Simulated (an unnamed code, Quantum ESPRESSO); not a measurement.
# Mode couplings of MgTi in the Bh ordering in a second program

What λ does ph.x give for MgTi in the Bh ordering, and how does it hang on the broadening? The first relaxation steps of the session are not shown, so no cell shown is the starting entry, unless a step says so.

Calculated with the unnamed code and Quantum ESPRESSO 7.5; DFT PBEsol, scalar-relativistic, plane waves, PAW, in the first sound run; inputs show where later runs differ.

The structure was built from a prototype and need not be the compound's stable phase.

### Step 1. The cell after earlier relaxation steps

Symmetry: P-6m2, No. 187, hexagonal system. Conventional cell: a = 2.872 Å, b = 2.872 Å, c = 5.196 Å, α = 90.00°, β = 90.00°, γ = 120.00°. Nearest to Mg lie 6 Mg at 2.87 Å and 6 Ti at 3.08 Å. Nearest to Ti lie 6 Ti at 2.87 Å and 6 Mg at 3.08 Å. Farther neighbours are not listed.

### Step 2. Relaxing tightly for phonons

Residual forces and stress shift phonon frequencies, so the cell is relaxed again, with tight thresholds and the mesh and smearing of this input. Earlier relaxation steps are not shown.

input.yaml

```yaml
crystal:
  lattice:
    - [2.8716407284, 0.0, 0.0]
    - [-1.4358203642, 2.4869138214, 0.0]
    - [0.0, 0.0, 5.1958706251]
  atoms:
    - { symbol: Mg, position: [0.3333333333, 0.6666666667, 0.25] }
    - { symbol: Ti, position: [0.6666666667, 0.3333333333, 0.75] }
kpoints:
  mp_grid: { grid: [12, 12, 6] }
hamiltonian:
  xc: pbesol
scf:
  occupations: { method: methfessel_paxton, width: 0.2 }
output:
  forces: true
  stress: true
  eigenvalues: true
relax:
  adjacent_minimum: "off"
  f_tol: 0.001
  max_steps: 60
  cell: { stress_tol: 0.01 }
```

On the command line:

```bash
$ dft run input.yaml --threads 4 --pin off --max-ram 8192MiB --backend cpu --events-out ev --progress --plain --runs-dir out
```

Numbers of over 12 decimals in the logs are rounded to 6 here.

The log of the run:

```text
[the first part of the log is left out]
  E_xc         = -125.027722
  E_vxc        = -158.237789  (∫ρ·V_xc dr)
  E_paw        = -1303.334794  (= ΣΔE_a)
  E_vpaw       = -196.322492  (= ΣTr[D̂ρ^β])
  E_aug_tail   = 0.000109  (compensation charges beyond the density's cutoff)
  E_ewald      = -1902.938888
  E_core_change = 0.198247  (= ΣΔE_core)
  E_smearing   = 0.001513  (= −TS)
  E_closure    = -0.000000  (closes the sum)
  Σ components = -4385.492075   (vs F -4385.492075, Δ=0.00e0)
--- Forces (eV/Å), atoms counted from 1 ---
  atom   1  Mg    -0.00000000    -0.00000000    -0.00000000
  atom   2  Ti     0.00000000     0.00000000     0.00000000
  max |Σ_I F_I| component: 5.39e-17 eV/Å
--- Stress (GPa, compression-positive) ---
        0.002897       0.000000       0.000000
       -0.000000       0.002897       0.000000
        0.000000       0.000000       0.006809
  P = ⅓ Tr σ = 0.0042 GPa (0.042 kbar)
--- Band table (eV; the first three rows and the last of 76) ---
  k-point 0: bands = ["-65.1829", "-46.7797", "-32.1079", "-32.1079", "-32.0817", "-23.2198", "-22.7846", "-22.7846", "2.7971", "7.2934", "8.2980", "10.8173", "10.8173", "12.3384", "12.3384"]
  k-point 1: bands = ["-65.1829", "-46.7797", "-32.1079", "-32.1079", "-32.0815", "-23.2203", "-22.7846", "-22.7846", "2.9594", "6.5763", "8.6673", "10.8175", "10.8175", "12.3344", "12.3344"]
  k-point 2: bands = ["-65.1829", "-46.7798", "-32.1079", "-32.1079", "-32.0813", "-23.2212", "-22.7846", "-22.7846", "3.4160", "5.4943", "8.9563", "10.8180", "10.8180", "12.3264", "12.3264"]
  k-point 75: bands = ["-65.1727", "-46.6716", "-32.1649", "-32.1645", "-32.0687", "-23.1880", "-23.1872", "-23.1189", "8.9747", "9.2585", "9.4304", "9.5841", "10.8714", "10.8911", "13.1767"]
--- Relaxed structure (3 steps of the walk, 3 accepted, 1 SCFs on fresh bases) ---
  F+E_penalty+E_count = -4385.49207462 eV   max|allowed force component| = 3.318e-17 eV/Å   (the final SCF, on the basis selected at the relaxed cell)
  cell:  # Å, volume = 37.0716 Å³
    - [2.869620, 0, 0]
    - [-1.434810, 2.485163, 0]
    - [0, 0, 5.198303]
  atoms:
    - { symbol: Mg, position: [0.333333, 0.666667, 0.25] }
    - { symbol: Ti, position: [0.666667, 0.333333, 0.75] }
```

Wall time 5 s (4 threads of Arm Neoverse V1, shared host); peak memory 0.37 GiB.

Little changed from the start: no atom moved by 0.005 Å and no cell edge by 0.1 %.

This step gave:

| Item | Value |
| --- | --- |
| pressure | 0.004201 GPa |
| volume per atom | 18.54 Å³ |
| metallic on mesh | yes |
| gap on the k-mesh | 0 eV |

The largest force is now zero by symmetry and the largest stress component 0.0068 GPa.

### Step 3. Ground state with pw.x

ph.x needs a tightly converged ground state on the same k mesh; the cell is that of the step before.

This step: DFT PBEsol, scalar-relativistic, plane waves, GBRV ultrasoft pseudopotentials (Quantum ESPRESSO 7.5).

pw.in

```
&control
   calculation = 'scf'
   prefix = 'x'
   outdir = './tmp'
   pseudo_dir = './pseudo'
   tprnfor = .true.
   tstress = .true.
/
&system
   ibrav = 4
   celldm(1) = 5.42279498
   celldm(3) = 1.81149546
   nat = 2
   ntyp = 2
   ecutwfc = 52.0
   ecutrho = 416.0
   occupations = 'smearing'
   smearing = 'fd'
   degauss = 0.00734986
   nbnd = 21
/
&electrons
   conv_thr = 1.0d-11
   mixing_beta = 0.5
/
ATOMIC_SPECIES
 Mg     24.3050  Mg.upf
 Ti     47.8670  Ti.upf
ATOMIC_POSITIONS crystal
 Mg     0.333333333   0.666666667   0.250000000
 Ti     0.666666667   0.333333333   0.750000000
K_POINTS automatic
 8 8 4 0 0 0
```

On the command line:

```bash
$ OMP_NUM_THREADS=1 mpirun -n 4 pw.x -nk 4 -in pw.in > pw.x.log
```

The log of the run:

```text
Program PWSCF v.7.5

     This program is part of the open-source Quantum ESPRESSO suite
     for quantum simulation of materials; please cite
         "P. Giannozzi et al., J. Phys.:Condens. Matter 21 395502 (2009);
         "P. Giannozzi et al., J. Phys.:Condens. Matter 29 465901 (2017);
         "P. Giannozzi et al., J. Chem. Phys. 152 154105 (2020);
     in publications or presentations arising from this work. More details at

     G-vector sticks info
     --------------------
     sticks:   dense  smooth     PW     G-vecs:    dense   smooth      PW
     Sum         847     421    121                35901    12693    2125

     Using Slab Decomposition

     bravais-lattice index     =            4
     lattice parameter (alat)  =       5.4228  a.u.
     unit-cell volume          =     250.1713 (a.u.)^3
     number of atoms/cell      =            2
     number of atomic types    =            2
     number of electrons       =        22.00
     number of Kohn-Sham states=           21
     kinetic-energy cutoff     =      52.0000  Ry
     charge density cutoff     =     416.0000  Ry
     scf convergence threshold =      1.0E-11
     mixing beta               =       0.5000
     number of iterations used =            8  plain     mixing
     Exchange-correlation= SLA  PW   PSX  PSC
                           (   1   4  10   8   0   0   0)

     celldm(1)=   5.422795  celldm(2)=   0.000000  celldm(3)=   1.811495
     celldm(4)=   0.000000  celldm(5)=   0.000000  celldm(6)=   0.000000

     crystal axes: (cart. coord. in units of alat)
               a(1) = (   1.000000   0.000000   0.000000 )
               a(2) = (  -0.500000   0.866025   0.000000 )
               a(3) = (   0.000000   0.000000   1.811495 )

     reciprocal axes: (cart. coord. in units 2 pi/alat)
               b(1) = (  1.000000  0.577350 -0.000000 )
               b(2) = (  0.000000  1.154701  0.000000 )
               b(3) = (  0.000000 -0.000000  0.552030 )

     PseudoPot. # 1 for Mg read from file:
     ./pseudo/Mg.upf
     Pseudo is Ultrasoft, Zval = 10.0
     Using radial grid of  821 points,  7 beta functions with:
                l(1) =   0
                l(2) =   0
                l(3) =   0
                l(4) =   1
                l(5) =   1
                l(6) =   2
                l(7) =   2
     Q(r) pseudized with  8 coefficients,  rinner =    1.200   1.200   1.200
                                                       1.200   1.200

     PseudoPot. # 2 for Ti read from file:
     ./pseudo/Ti.upf
     Pseudo is Ultrasoft + core correction, Zval = 12.0
     Using radial grid of  851 points,  6 beta functions with:
                l(1) =   0
                l(2) =   0
                l(3) =   1
                l(4) =   1
                l(5) =   2
                l(6) =   2
     Q(r) pseudized with  6 coefficients,  rinner =    1.000   1.000   1.000
                                                       1.000   1.000

     atomic species   valence    mass     pseudopotential
     Mg               10.00    24.30500     Mg( 1.00)
     Ti               12.00    47.86700     Ti( 1.00)

     12 Sym. Ops. (no inversion) found ( 6 have fractional translation)

   Cartesian axes

     site n.     atom                  positions (alat units)
         1        Mg     tau(   1) = (  -0.0000000   0.5773503   0.4528739  )
         2        Ti     tau(   2) = (   0.5000000   0.2886751   1.3586216  )

     number of k points=    30  Fermi-Dirac smearing, width (Ry)=  0.0073
                       cart. coord. in units 2pi/alat
        k(    1) = (   0.0000000   0.0000000   0.0000000), wk =   0.0078125
        k(    2) = (   0.0000000   0.0000000   0.1380075), wk =   0.0156250
        k(    3) = (   0.0000000   0.0000000  -0.2760150), wk =   0.0078125
        k(    4) = (   0.0000000   0.1443376   0.0000000), wk =   0.0468750
        k(    5) = (   0.0000000   0.1443376   0.1380075), wk =   0.0937500
        k(    6) = (   0.0000000   0.1443376  -0.2760150), wk =   0.0468750
        k(    7) = (   0.0000000   0.2886751   0.0000000), wk =   0.0468750
        k(    8) = (   0.0000000   0.2886751   0.1380075), wk =   0.0937500
        k(    9) = (   0.0000000   0.2886751  -0.2760150), wk =   0.0468750
        k(   10) = (   0.0000000   0.4330127   0.0000000), wk =   0.0468750
        k(   11) = (   0.0000000   0.4330127   0.1380075), wk =   0.0937500
        k(   12) = (   0.0000000   0.4330127  -0.2760150), wk =   0.0468750
        k(   13) = (   0.0000000  -0.5773503   0.0000000), wk =   0.0234375
        k(   14) = (   0.0000000  -0.5773503   0.1380075), wk =   0.0468750
        k(   15) = (   0.0000000  -0.5773503  -0.2760150), wk =   0.0234375
        k(   16) = (   0.1250000   0.2165064   0.0000000), wk =   0.0468750
[...]
k(   23) = (   0.1250000   0.5051815   0.1380075), wk =   0.1875000
        k(   24) = (   0.1250000   0.5051815  -0.2760150), wk =   0.0937500
        k(   25) = (   0.2500000   0.4330127   0.0000000), wk =   0.0468750
        k(   26) = (   0.2500000   0.4330127   0.1380075), wk =   0.0937500
        k(   27) = (   0.2500000   0.4330127  -0.2760150), wk =   0.0468750
        k(   28) = (   0.2500000   0.5773503   0.0000000), wk =   0.0468750
        k(   29) = (   0.2500000   0.5773503   0.1380075), wk =   0.0937500
        k(   30) = (   0.2500000   0.5773503  -0.2760150), wk =   0.0468750

     Dense  grid:    35901 G-vectors     FFT dimensions: (  36,  36,  64)

     Smooth grid:    12693 G-vectors     FFT dimensions: (  25,  25,  48)

     Check: negative core charge=   -0.000003

     Initial potential from superposition of free atoms

     starting charge      20.6997, renormalised to      22.0000

     negative rho (up, down):  6.591E-04 0.000E+00
     Starting wfcs are   15 randomized atomic wfcs +    6 random wfcs

     Self-consistent Calculation

     iteration #  1     ecut=    52.00 Ry     beta= 0.50
     Davidson diagonalization with overlap
     ethr =  1.00E-02,  avg # of iterations =  5.9

     negative rho (up, down):  5.597E-04 0.000E+00

     total energy              =    -243.73801651 Ry
     estimated scf accuracy    <       1.62379945 Ry

     iteration #  2     ecut=    52.00 Ry     beta= 0.50
     Davidson diagonalization with overlap
     ethr =  7.38E-03,  avg # of iterations =  2.2

     negative rho (up, down):  6.069E-04 0.000E+00

     total energy              =    -243.82150142 Ry
     estimated scf accuracy    <       1.98357093 Ry

     iteration #  3     ecut=    52.00 Ry     beta= 0.50
[...]
estimated scf accuracy    <       0.00000118 Ry

     iteration #  8     ecut=    52.00 Ry     beta= 0.50
     Davidson diagonalization with overlap
     ethr =  5.37E-09,  avg # of iterations =  1.0

     negative rho (up, down):  4.610E-04 0.000E+00

     total energy              =    -244.23209235 Ry
     estimated scf accuracy    <       0.00000012 Ry

     iteration #  9     ecut=    52.00 Ry     beta= 0.50
     Davidson diagonalization with overlap
     ethr =  5.66E-10,  avg # of iterations =  1.1

     negative rho (up, down):  4.610E-04 0.000E+00

     total energy              =    -244.23209236 Ry
     estimated scf accuracy    <          1.9E-09 Ry

     iteration # 10     ecut=    52.00 Ry     beta= 0.50
     Davidson diagonalization with overlap
     ethr =  8.78E-12,  avg # of iterations =  1.9

     negative rho (up, down):  4.610E-04 0.000E+00

     total energy              =    -244.23209236 Ry
     estimated scf accuracy    <          2.1E-10 Ry

     iteration # 11     ecut=    52.00 Ry     beta= 0.50
     Davidson diagonalization with overlap
     ethr =  9.63E-13,  avg # of iterations =  2.0

     negative rho (up, down):  4.610E-04 0.000E+00

     End of self-consistent calculation

          k = 0.0000 0.0000 0.0000 (  1583 PWs)   bands (ev):

   -65.3626 -46.9276 -32.3133 -32.3133 -32.2943 -23.3577 -22.9296 -22.9296
     2.6577   7.1531   8.1598  10.6755  10.6755  12.2005  12.2005  12.5194
    24.0827  24.2132  24.2132  24.3220  26.0640

          k = 0.0000 0.0000 0.1380 (  1589 PWs)   bands (ev):

   -65.3626 -46.9277 -32.3133 -32.3133 -32.2941 -23.3586 -22.9296 -22.9296
     3.0171   5.8888   8.7053  10.6759  10.6759  12.1925  12.1925  13.5782
    21.0308  24.4082  24.4082  24.9760  26.8928

          k = 0.0000 0.0000-0.2760 (  1594 PWs)   bands (ev):

   -65.3626 -46.9277 -32.3133 -32.3133 -32.2938 -23.3595 -22.9296 -22.9296
     3.7253   4.6722   8.8986  10.6763  10.6763  12.1845  12.1845  15.0118
    18.9675  24.6141  24.6141  25.2422  26.7253

          k = 0.0000 0.1443 0.0000 (  1571 PWs)   bands (ev):

   -65.3613 -46.9137 -32.3251 -32.3161 -32.2926 -23.3446 -23.0168 -22.9494
     3.0595   7.5640   8.2173  10.3642  10.9883  12.1087  12.2561  12.6548
    20.7789  23.0966  23.6826  24.4990  25.7431

          k = 0.0000 0.1443 0.1380 (  1582 PWs)   bands (ev):

   -65.3613 -46.9137 -32.3251 -32.3161 -32.2924 -23.3454 -23.0167 -22.9494
     3.4053   6.2622   8.8909  10.3683  10.9889  11.7635  12.0995  14.1601
    20.7823  21.4370  23.3362  24.3579  25.3008

          k = 0.0000 0.1443-0.2760 (  1584 PWs)   bands (ev):

   -65.3613 -46.9137 -32.3251 -32.3161 -32.2922 -23.3462 -23.0167 -22.9494
     4.0576   5.1156   9.1364  10.3724  10.9895  11.6048  12.0903  15.8503
    19.0448  21.1271  23.6293  24.1861  25.1466

          k = 0.0000 0.2887 0.0000 (  1581 PWs)   bands (ev):

   -65.3580 -46.8798 -32.3537 -32.3229 -32.2885 -23.3130 -23.2235 -22.9968
     4.2116   8.3294   8.4230   9.9381  11.8236  11.8936  12.5580  13.0133
    16.9079  21.6530  21.9247  22.3703  25.3878

          k = 0.0000 0.2887 0.1380 (  1577 PWs)   bands (ev):

   -65.3580 -46.8798 -32.3538 -32.3229 -32.2884 -23.3135 -23.2235 -22.9968
     4.5123   7.1825   9.1426   9.9889  11.3152  11.8243  11.8819  15.0583
    17.1877  21.1662  21.4996  21.9949  23.8481

          k = 0.0000 0.2887-0.2760 (  1592 PWs)   bands (ev):

[...]
18.0051  19.2848  20.6308  22.5089  23.2404

          k = 0.0000 0.4330 0.0000 (  1583 PWs)   bands (ev):

[...]
14.4793  19.0645  20.5991  20.6032  23.0143

          k = 0.0000 0.4330 0.1380 (  1585 PWs)   bands (ev):

[...]
16.1816  18.5037  20.7044  21.0248  23.1065

          k = 0.0000 0.4330-0.2760 (  1594 PWs)   bands (ev):

[...]
17.3555  19.1260  19.8143  22.4463  23.0096

          k = 0.0000-0.5774 0.0000 (  1584 PWs)   bands (ev):

[...]
14.7757  17.7633  19.0974  20.1826  22.3021

          k = 0.0000-0.5774 0.1380 (  1592 PWs)   bands (ev):

[...]
15.3620  18.7950  19.5164  20.6307  22.1799

          k = 0.0000-0.5774-0.2760 (  1588 PWs)   bands (ev):

[...]
15.9056  19.5544  20.2051  21.6045  22.3548

          k = 0.1250 0.2165 0.0000 (  1580 PWs)   bands (ev):

[...]
18.3540  20.0690  23.3634  24.8121  25.1508

          k = 0.1250 0.2165 0.1380 (  1579 PWs)   bands (ev):

[...]
k = 0.1250 0.2165-0.2760 (  1580 PWs)   bands (ev):

[...]
k = 0.1250 0.3608 0.0000 (  1578 PWs)   bands (ev):

[...]
k = 0.1250 0.3608 0.1380 (  1590 PWs)   bands (ev):

[...]
k = 0.1250 0.3608-0.2760 (  1582 PWs)   bands (ev):

[...]
k = 0.1250 0.5052 0.0000 (  1585 PWs)   bands (ev):

[...]
k = 0.1250 0.5052 0.1380 (  1583 PWs)   bands (ev):

[...]
15.9970  17.7408  18.8325  20.8433  21.5267

          k = 0.1250 0.5052-0.2760 (  1590 PWs)   bands (ev):

[...]
16.3194  18.0161  20.3173  20.4744  21.5466

          k = 0.2500 0.4330 0.0000 (  1592 PWs)   bands (ev):

[...]
14.6522  16.5671  19.7178  20.0076  21.6731

          k = 0.2500 0.4330 0.1380 (  1579 PWs)   bands (ev):

[...]
15.9683  17.6095  18.7811  19.1069  23.1487

          k = 0.2500 0.4330-0.2760 (  1584 PWs)   bands (ev):

   -65.3535 -46.8315 -32.3787 -32.3480 -32.2828 -23.3988 -23.2682 -23.1771
     7.2536   8.7088   9.1419  10.2904  10.5548  10.5813  13.8117  14.0593
    16.6469  17.7334  17.9191  20.7121  21.5202

          k = 0.2500 0.5774 0.0000 (  1578 PWs)   bands (ev):

   -65.3526 -46.8215 -32.3793 -32.3576 -32.2816 -23.4031 -23.2586 -23.2467
     8.4052   9.0147   9.0838   9.3330  10.1215  12.1186  13.5595  14.5035
    15.5328  17.8423  18.1957  19.5964  19.6454

          k = 0.2500 0.5774 0.1380 (  1580 PWs)   bands (ev):

   -65.3526 -46.8215 -32.3793 -32.3576 -32.2816 -23.4030 -23.2586 -23.2466
     8.5076   8.6974   9.4164   9.5727  10.0155  12.2279  12.6541  14.7658
    15.8392  16.3402  18.3045  20.2273  20.9963

          k = 0.2500 0.5774-0.2760 (  1574 PWs)   bands (ev):

   -65.3526 -46.8215 -32.3794 -32.3576 -32.2817 -23.4029 -23.2587 -23.2466
     8.3688   8.9135   9.4248   9.7011  10.6987  10.7814  13.0967  14.7349
    15.8532  16.0635  17.3313  21.8767  23.3680

     the Fermi energy is     9.5394 ev

!    total energy              =    -244.23209236 Ry
     estimated scf accuracy    <          8.4E-12 Ry
     smearing contrib. (-TS)   =      -0.00499734 Ry
     internal energy E=F+TS    =    -244.22709502 Ry

     The total energy is F=E-TS. E is the sum of the following terms:
     one-electron contribution =    -143.28911493 Ry
     hartree contribution      =      73.43670115 Ry
     xc contribution           =     -34.51125279 Ry
     ewald contribution        =    -139.86342845 Ry

     convergence has been achieved in  11 iterations

     negative rho (up, down):  4.610E-04 0.000E+00

     Forces acting on atoms (cartesian axes, Ry/au):

     atom    1 type  1   force =     0.00000000    0.00000000    0.00000000
     atom    2 type  2   force =     0.00000000    0.00000000    0.00000000

     Total force =     0.000000     Total SCF correction =     0.000000

     Computing stress (Cartesian axis) and pressure

     negative rho (up, down):  4.610E-04 0.000E+00
          total   stress  (Ry/bohr**3)                   (kbar)     P=        1.16
   0.00003129  -0.00000000   0.00000000            4.60       -0.00        0.00
   0.00000000   0.00003129   0.00000000            0.00        4.60        0.00
   0.00000000   0.00000000  -0.00003903            0.00        0.00       -5.74

     Writing all to output data dir ./tmp/x.save/ :
     XML data file, charge density, pseudopotentials, collected wavefunctions

   JOB DONE.
```

Numbers from this step:

```yaml
pressure: 0.1153 GPa
```

With these potentials, mesh and smearing the cell is at 0.12 GPa.

(Part 1 of 4 ends here.)

[Logs are printed without paths, hosts, clocks, repeated set-up lines and the standing remarks that a program may print on its own settings, such as how far it seeks lower states.]

[Hosts, paths, dates, database ids (printed as entryN), source tags and the programs' standing remarks are cut or masked in the printed files.]
